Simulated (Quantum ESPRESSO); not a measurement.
# ZrO2, fluorite: the electronic dielectric constant against change of volume

How does ε∞, from linear response (ph.x, fixed occupations, ions clamped), follow the change of volume? The symmetry of the cell is held, so distortions that would lower it, which this phase may prefer, aren't tested.

Calculated with Quantum ESPRESSO 7.5, PBEsol, GBRV 1.5 ultrasoft potentials, cutoff 680 eV, Fermi–Dirac smearing 0.02 eV, k-mesh 9×9×9, no spin polarisation, no spin-orbit coupling.

Reference cell, relaxed at zero pressure with PBEsol (Fm-3m): a = 3.5804 Å, b = 3.5804 Å, c = 3.5804 Å, α = 60.00°, β = 60.00°, γ = 60.00°.

```
atom       x       y       z
  Zr  0.0000  0.0000  0.0000
   O  0.2500  0.2500  0.2500
   O  0.7500  0.7500  0.7500
```

```csv
change of volume (%),V (Å³/atom),ε∞,gap (eV)
−6,10.170,5.785,3.493
−2,10.602,5.818,3.388
0,10.819,5.839,3.335
2,11.035,5.863,3.283
4,11.251,5.890,3.232
6,11.468,5.920,3.180
```

**Question.** Give the ε∞ and the long-wavelength refractive index at x = -4, a row left out above (x is the first column).

Least squares with ε = e0 + e1 x + e2 x² gives e0 = 5.8390, e1 = 0.01125 and e2 = 0.000375. At x = -4 this is 5.800, so n = √ε = 2.408. The run itself gives 5.800, so the estimate misses by 0.000, a rounding's worth.

Along the table the mean ε∞ rises wherever the smallest gap falls, which need not be its cause. Semilocal functionals tend to give ε∞ too large, the k-mesh wasn't converged for it (a zone-centred mesh of this size overestimates it where the gap is small), and polar lattice vibrations add to the static constant, which isn't calculated here.

Wall times in the study that this comes from, which may hold more runs than are used here (Quantum ESPRESSO's pw.x, PBEsol, ZrO2, 3 atoms, k-mesh 9×9×9, cutoff 680.3 eV), all on 4 MPI ranks of Arm Neoverse V2, shared host:

| run | runs | wall time |
| --- | --- | --- |
| cell relaxation | 1 | 8.7 s |
| relaxation of atoms, bands at fixed density and linear response | 7 | 34 to 40 s each |

[Logs are printed without paths, hosts, clocks, repeated set-up lines and the standing remarks that a program may print on its own settings, such as how far it seeks lower states.]
